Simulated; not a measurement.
# Calculated records

**1T-CaClI bilayer (like faces together) in a perpendicular field**

The cell holds 6 atoms: 2 I, 2 Ca and 2 Cl. Cell: a = 4.212 Å, b = 4.212 Å, c = 26.781 Å, α = 90.0°, β = 90.0°, γ = 120.0°. Regions: layer 1: 1T-CaClI, 3 atoms (1 I, 1 Ca and 1 Cl); layer 2: 1T-CaClI, 3 atoms (1 I, 1 Ca and 1 Cl). Vacuum lies along c.

- method: plane-wave DFT, PBEsol-D3(BJ), built-in PAW (and 4 further levels or steps)
- program: unnamed code
- settings of one run: cutoff 420 eV, 12×12×1 k-mesh, smearing width 0.05 eV, 2 layers, stack 1T-CaClI bilayer (like faces together), PAW set soft 2
- cost: 13 runs, 7.3 min in all on 4 threads of Intel Xeon Platinum 8488C (Sapphire Rapids), shared host (the runs of this entry)
- notes: The program’s warnings: xc potential rough in thin density. Semilocal functionals give gaps that are too small, and excitons are not included. The field series itself is without spin-orbit coupling.
- gap without field: 3.47 eV
- ionisation energy, upper face: 6.61 eV
- electron affinity, upper face: 3.14 eV
- step between the vacuum levels: 0.226 eV
- equivalent conductor thickness, atoms held: 8.68 Å
- equivalent conductor thickness, atoms relaxed: 9.71 Å
- largest split over 2k that stays linear in k at 0 V/Å: 0.230 eV Å
- largest split over 2k that stays linear in k at 0.1 V/Å: 0.261 eV Å

The induced dipole equals that of a perfect conductor 8.68 Å thick, while the outer atoms lie 8.78 Å apart; an out-of-plane ε follows only once a thickness t is chosen, by 1 − 1/ε = 8.68 Å / t. The two faces differ: the vacuum level above lies 0.23 eV higher than the one below.

[Hosts, paths, dates, database ids (printed as entryN), source tags and the programs' standing remarks are cut or masked in the printed files.]

[Maps of the electrostatic potential energy from the program leave out the sawtooth potential of an applied field or a dipole correction, so their vacuum need not be flat; planar profiles and work functions include it.]
